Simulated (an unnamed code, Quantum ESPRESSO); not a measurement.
# BaH2 (P6_3/mmc): zone-centre phonons, part 3 of 4

Wanted: the vibrations of BaH2 (P6_3/mmc) at Γ, by two programs.

Quantum ESPRESSO 7.5; DFT LDA, scalar-relativistic, plane waves, PseudoDojo norm-conserving pseudopotentials.

So far. Step 5 (Linear response at Γ): The acoustic modes at Γ come out as far as 1.6 cm⁻¹ from zero, where they should vanish, a small numerical error; the Born charges miss their sum rule by 0.049 e, which is fair. Step 6 (Modes with the sum rule): The rule moves no optical mode by more than 0.2 cm⁻¹. The relaxed cell has a = 4.358, c = 5.719 Å (conventional setting).

## 7. Sum rules set otherwise (asr crystal)

The rule can be imposed in more than one way; the choices should agree where the raw error is small.

dynmat.in

```
&input
   fildyn = 'g.dyn'
   asr = 'crystal'
   lperm = .true.
/
```

Started as:

```console
dynmat.x -in dynmat.in > dynmat.out
```

Log:

```text
[banner, memory and clock lines left out]
Program DYNMAT v.7.5

     Reading Dynamical Matrix from file g.dyn
     ...Force constants read
     ...epsilon and Z* read
     Acoustic Sum Rule: || Z*(ASR) - Z*(orig)|| =    3.009875E-02
     Acoustic Sum Rule: ||dyn(ASR) - dyn(orig)||=    1.309517E-05
     A direction for q was not specified:TO-LO splitting will be absent

     Polarizability (A^3 units)
     multiply by 0.380566 for Clausius-Mossotti correction
        38.595983    0.000000    0.000000
         0.000000   38.595984    0.000000
         0.000000   -0.000000   32.458423

     IR activities are in (D/A)^2/amu units

# mode   [cm-1]    [THz]      IR
    1     -0.00   -0.0000    0.0000
    2     -0.00   -0.0000    0.0000
    3      0.00    0.0000    0.0000
    4     81.59    2.4460    0.0000
    5     81.59    2.4460    0.0000
    6    111.05    3.3291    0.0000
    7    327.58    9.8205   76.5524
    8    447.71   13.4221    0.0000
    9    497.39   14.9114  107.8978
   10    497.39   14.9114  107.8978
   11    514.14   15.4134    0.0000
   12    514.14   15.4134    0.0000
   13    597.22   17.9043   25.0168
   14    753.75   22.5969    0.0000
   15    979.47   29.3639    0.0000
   16    979.47   29.3639    0.0000
   17    980.91   29.4068   30.1879
   18    980.91   29.4068   30.1879

Electronic dielectric permittivity tensor (relative, adimensional)
         6.156323    0.000000    0.000000
         0.000000    6.156323    0.000000
         0.000000   -0.000000    5.336361

 ... with zone-center polar mode contributions
        16.756859   -0.000000   -0.000000
        -0.000000   16.756859   -0.000000
        -0.000000   -0.000000   23.102707

   6) =       3.329107 [THz] =     111.047069 [cm-1]
[end of the log left out, with the tail of the file of modes that dynmat.x writes under the same name]
```

This step gave:

| Quantity | Value |
| --- | --- |
| lowest optical zone-centre mode | 81.59 cm⁻¹ |

Zone-centre frequencies as printed; negative means imaginary. Modes:

```
mode  frequency (cm⁻¹)
   1                 0
   2                 0
   3                 0
   4             81.59
   5             81.59
   6               111
   7             327.6
   8             447.7
   9             497.4
  10             497.4
  11             514.1
  12             514.1
  13             597.2
  14             753.8
  15             979.5
  16             979.5
  17             980.9
  18             980.9
```

Against the first rule no mode moves by more than 0.2 cm⁻¹.

## 8. Sum rules set otherwise: a sum rule for molecules or wires on a crystal

This rule also removes rotations, which suits wires and not a crystal; it is tried to see the harm.

dynmat.in

```
&input
   fildyn = 'g.dyn'
   asr = 'one-dim'
   lperm = .true.
/
```

Started as:

```console
dynmat.x -in dynmat.in > dynmat.out
```

Log:

```text
[banner, memory and clock lines left out]
Program DYNMAT v.7.5

     Reading Dynamical Matrix from file g.dyn
     ...Force constants read
     ...epsilon and Z* read
asr rotation axis in 1D system=    3
     Acoustic Sum Rule: || Z*(ASR) - Z*(orig)|| =    1.610822E+00
     Acoustic Sum Rule: ||dyn(ASR) - dyn(orig)||=    1.143858E-01
     A direction for q was not specified:TO-LO splitting will be absent

     Polarizability (A^3 units)
     multiply by 0.380566 for Clausius-Mossotti correction
        38.595983    0.000000    0.000000
         0.000000   38.595984    0.000000
         0.000000   -0.000000   32.458423

     IR activities are in (D/A)^2/amu units

# mode   [cm-1]    [THz]      IR
    1     -0.00   -0.0000    0.0000
    2      0.00    0.0000    0.0000
    3      0.00    0.0000    0.0000
    4      0.00    0.0000    0.0000
    5     81.59    2.4460    0.0000
    6    111.05    3.3291    0.0000
    7    327.58    9.8205   76.5524
    8    368.55   11.0489    2.6648
    9    447.71   13.4221    0.0000
   10    497.39   14.9114  107.8978
   11    514.14   15.4134    0.0000
   12    514.14   15.4134    0.0000
   13    597.22   17.9043   25.0168
   14    734.92   22.0323   97.2389
   15    753.75   22.5969    0.0000
   16    979.47   29.3639    0.0000
   17    980.91   29.4068   30.1879
   18   1037.41   31.1009   31.7809

Electronic dielectric permittivity tensor (relative, adimensional)
         6.156323    0.000000    0.000000
         0.000000    6.156323    0.000000
         0.000000   -0.000000    5.336361

 ... with zone-center polar mode contributions
        12.703977    2.339932   -0.000000
         2.339932   15.405898    0.000000
        -0.000000    0.000000   23.102707

1.047069 [cm-1]
[end of the log left out, with the tail of the file of modes that dynmat.x writes under the same name]
```

The program raised no error, yet the settings are not those of a careful run.

The fault: a sum rule for molecules or wires on a crystal; 1 optical mode is projected out to zero frequency, as if it were a rotation, and the static dielectric tensor is spoilt.

For a crystal the rule has to be 'simple' or 'crystal'.

Zone-centre frequencies as printed; negative means imaginary. Modes:

```
mode  frequency (cm⁻¹)
   1                 0
   2                 0
   3                 0
   4                 0
   5             81.59
   6               111
   7             327.6
   8             368.6
   9             447.7
  10             497.4
  11             514.1
  12             514.1
  13             597.2
  14             734.9
  15             753.8
  16             979.5
  17             980.9
  18              1037
```

## 9. The LO-TO splitting (1 0 0)

A longitudinal polar mode sets up a macroscopic field that stiffens it; the term hangs on the direction from which q goes to zero.

dynmat.in

```
&input
   fildyn = 'g.dyn'
   asr = 'simple'
   q(1) = 1.0
   q(2) = 0.0
   q(3) = 0.0
/
```

Started as:

```console
dynmat.x -in dynmat.in > dynmat.out
```

Log:

```text
[banner, memory and clock lines left out]
Program DYNMAT v.7.5

     Reading Dynamical Matrix from file g.dyn
     ...Force constants read
     ...epsilon and Z* read

     Polarizability (A^3 units)
     multiply by 0.380566 for Clausius-Mossotti correction
        38.595983    0.000000    0.000000
         0.000000   38.595984    0.000000
         0.000000   -0.000000   32.458423

     IR activities are in (D/A)^2/amu units

# mode   [cm-1]    [THz]      IR
    1     -0.00   -0.0000    0.0000
    2      0.00    0.0000    0.0000
    3      0.00    0.0000    0.0000
    4     81.58    2.4457    0.0000
    5     81.58    2.4457    0.0000
    6    111.05    3.3291    0.0000
    7    327.56    9.8199   76.5505
    8    447.70   13.4217    0.0000
    9    497.33   14.9094  107.8931
   10    514.02   15.4099    0.0000
   11    514.02   15.4099    0.0000
   12    597.20   17.9037   25.0187
   13    747.55   22.4109   56.8075
   14    753.73   22.5962    0.0000
   15    979.43   29.3626    0.0000
   16    979.43   29.3626    0.0000
   17    980.87   29.4056   30.1926
   18   1076.66   32.2775   81.2782

[end of the log left out, with the tail of the file of modes that dynmat.x writes under the same name]
```

Read from the output:

* highest mode moved by the LO-TO term: 1077 cm⁻¹

Zone-centre frequencies as printed; negative means imaginary. Modes:

```
mode  frequency (cm⁻¹)
   1                 0
   2                 0
   3                 0
   4             81.58
   5             81.58
   6               111
   7             327.6
   8             447.7
   9             497.3
  10               514
  11               514
  12             597.2
  13             747.5
  14             753.7
  15             979.4
  16             979.4
  17             980.9
  18              1077
```

The field moves 2 modes; the highest of them now lies at 1077 cm⁻¹, where the highest that moved away lay at 981.

## 10. Modes along a direction of q (0 0 1)

dynmat.in

```
&input
   fildyn = 'g.dyn'
   asr = 'simple'
   q(1) = 0.0
   q(2) = 0.0
   q(3) = 1.0
/
```

Started as:

```console
dynmat.x -in dynmat.in > dynmat.out
```

Log:

```text
[banner, memory and clock lines left out]
Program DYNMAT v.7.5

     Reading Dynamical Matrix from file g.dyn
     ...Force constants read
     ...epsilon and Z* read

     Polarizability (A^3 units)
     multiply by 0.380566 for Clausius-Mossotti correction
        38.595983    0.000000    0.000000
         0.000000   38.595984    0.000000
         0.000000   -0.000000   32.458423

     IR activities are in (D/A)^2/amu units

# mode   [cm-1]    [THz]      IR
    1     -0.00   -0.0000    0.0000
    2      0.00    0.0000    0.0000
    3      0.00    0.0000    0.0000
    4     81.58    2.4457    0.0000
    5     81.58    2.4457    0.0000
    6    111.05    3.3291    0.0000
    7    447.70   13.4217    0.0000
    8    497.33   14.9094  107.8931
    9    497.33   14.9094  107.8931
   10    511.07   15.3214    9.2659
   11    514.02   15.4099    0.0000
   12    514.02   15.4099    0.0000
   13    753.73   22.5962    0.0000
   14    796.45   23.8770   92.3033
   15    979.43   29.3626    0.0000
   16    979.43   29.3626    0.0000
   17    980.87   29.4056   30.1926
   18    980.87   29.4056   30.1926

[end of the log left out, with the tail of the file of modes that dynmat.x writes under the same name]
```

Read from the output:

```
highest mode moved by the LO-TO term : 796.5 cm⁻¹
```

Zone-centre frequencies as printed; negative means imaginary. Modes:

```csv
mode,frequency (cm⁻¹)
1,0
2,0
3,0
4,81.58
5,81.58
6,111
7,447.7
8,497.3
9,497.3
10,511.1
11,514
12,514
13,753.7
14,796.5
15,979.4
16,979.4
17,980.9
18,980.9
```

The field moves 2 modes; the highest of them now lies at 796 cm⁻¹, where the highest that moved away lay at 597.

## 11. The LO-TO splitting (1 1 1)

dynmat.in

```
&input
   fildyn = 'g.dyn'
   asr = 'simple'
   q(1) = 1.0
   q(2) = 1.0
   q(3) = 1.0
/
```

Started as:

```console
dynmat.x -in dynmat.in > dynmat.out
```

Log:

```text
[banners, grids, parts of the stress and lines that vanish by symmetry left out]
[banner, memory and clock lines left out]
Program DYNMAT v.7.5

     Reading Dynamical Matrix from file g.dyn
     ...Force constants read
     ...epsilon and Z* read

     Polarizability (A^3 units)
     multiply by 0.380566 for Clausius-Mossotti correction
        38.595983    0.000000    0.000000
         0.000000   38.595984    0.000000
         0.000000   -0.000000   32.458423

     IR activities are in (D/A)^2/amu units

# mode   [cm-1]    [THz]      IR
    1     -0.00   -0.0000    0.0000
    2     -0.00   -0.0000    0.0000
[...]
17    980.87   29.4056   30.1926
   18   1052.04   31.5394   71.4083

[end of the log left out, with the tail of the file of modes that dynmat.x writes under the same name]
```

Numbers from this step:

```yaml
highest_mode_moved_by_the_lo_to_term: 1052 cm⁻¹
```

Zone-centre frequencies as printed; negative means imaginary. Modes:

```
mode  frequency (cm⁻¹)
   1                 0
   2                 0
   3                 0
   4             81.58
   5             81.58
   6               111
   7             366.1
   8             447.7
   9             497.3
  10               514
  11               514
  12             584.9
  13             753.7
  14             758.8
  15             979.4
  16             979.4
  17             980.9
  18              1052
```

The field moves 4 modes; the highest of them now lies at 1052 cm⁻¹, where the highest that moved away lay at 981.

[end of part 3 of 4]

[Host names and launcher messages were left out of these logs when they were recorded.]

[Logs are printed without paths, hosts, clocks, repeated set-up lines and the standing remarks that a program may print on its own settings, such as how far it seeks lower states.]

[Hosts, paths, dates, database ids (printed as entryN), source tags and the programs' standing remarks are cut or masked in the printed files.]
